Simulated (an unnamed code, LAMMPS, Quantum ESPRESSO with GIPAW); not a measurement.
# Separating shift and quadrupolar coupling in 23Na MQMAS of a model fluorine-bearing aluminosilicate glass

The model is a fluorine-bearing aluminosilicate glass of 42 atoms, Si4Al6Na9F3O20, relaxed by DFT; shifts by GIPAW (PBE, against aqueous Na+), field gradients by PAW. The triple-quantum MAS spectrum is simulated at 18.8 T (211.9 MHz, spin 3/2), sheared, with both axes in ppm so that δ_F1 = δ_iso − (10/17) δ_QIS and the centre of gravity δ_F2 = δ_iso + δ_QIS.

| ridge | atoms | δ_F1 (ppm) | δ_F2 (ppm) |
| --- | --- | --- | --- |
| 1 | 1 | 27.73 | 1.80 |
| 2 | 1 | 26.91 | 12.20 |
| 3 | 1 | 21.71 | 1.25 |
| 4 | 1 | 19.19 | -2.93 |
| 5 | 1 | 18.49 | 9.48 |
| 6 | 1 | 12.27 | 6.74 |
| 7 | 1 | 9.36 | -2.65 |
| 8 | 1 | -2.77 | -5.10 |
| 9 | 1 | -9.18 | -12.50 |

Q: What are the isotropic shift and the quadrupolar product behind each ridge?

δ_iso = (17 δ_F1 + 10 δ_F2) / 27 and δ_QIS = (17/27)(δ_F2 − δ_F1) = −25000 (P_Q/ν0)² ppm, with P_Q = |C_Q| (1 + η²/3)^½.

| ridge | δ_iso (ppm) | P_Q (MHz) | surroundings in the model | mean bond (Å) | bridge angle (°) |
| --- | --- | --- | --- | --- | --- |
| 1 | 18.1 | 5.41 | Na[5] | 2.459 | - |
| 2 | 21.5 | 4.08 | Na[5] | 2.406 | - |
| 3 | 14.1 | 4.81 | Na[7] | 2.591 | - |
| 4 | 11.0 | 5.00 | Na[4] | 2.275 | - |
| 5 | 15.2 | 3.19 | Na[5] | 2.381 | - |
| 6 | 10.2 | 2.50 | Na[5] | 2.377 | - |
| 7 | 4.9 | 3.69 | Na[4] | 2.316 | - |
| 8 | -3.6 | 1.62 | Na[5] | 2.514 | - |
| 9 | -10.4 | 1.94 | Na[4] | 2.630 | - |

The last columns come from the model and can't be read from the spectrum alone. By surroundings the 23Na shifts are Na[7]: 14.1; Na[5]: -3.6 to 21.5; Na[4]: -10.4 to 11.0 ppm. A cell this small, quenched at 20 K/ps, samples local units but gives no reliable shares of them. Strain and the lack of motion tend to raise the couplings of tetrahedral and modifier sites above measured ones. The response used a single k-point, (¼, ¼, ¼). In tests on three oxide cells of about 25 atoms that left errors of 1 to 3.5 ppm on Si and Al, under 1 ppm on B, Li and H and 5 to 12 ppm on O (r.m.s., against a shifted 2×2×2 mesh); other nuclei were not tested. Spans missed by up to 10 ppm on Si and Al and by tens of ppm on O, so none are given for anions. The reference line of 23Na has a scatter of 2.9 ppm.

Measured cost of this study's runs, whether or not they are used above (PBE, Na9Al6Si4O20F3, 42 atoms), on shared hosts:

| program | run | k-mesh | cutoff | hardware | wall time |
| --- | --- | --- | --- | --- | --- |
| unnamed code | SCF and fields at the nuclei | 2×2×2 | 420 eV | 4 threads of Arm Neoverse V1 | 32 s |

Each time is that of one step. Some steps read the files of earlier runs, which need not all be listed here.

[Hosts, paths, dates, database ids (printed as entryN), source tags and the programs' standing remarks are cut or masked in the printed files.]

[Where a shifted k mesh is named, it is that of the shielding runs; field gradients and relaxations by the unnamed code can have run on the unshifted mesh.]

[This study's Quantum ESPRESSO runs used a patched development version (8.0dev).]
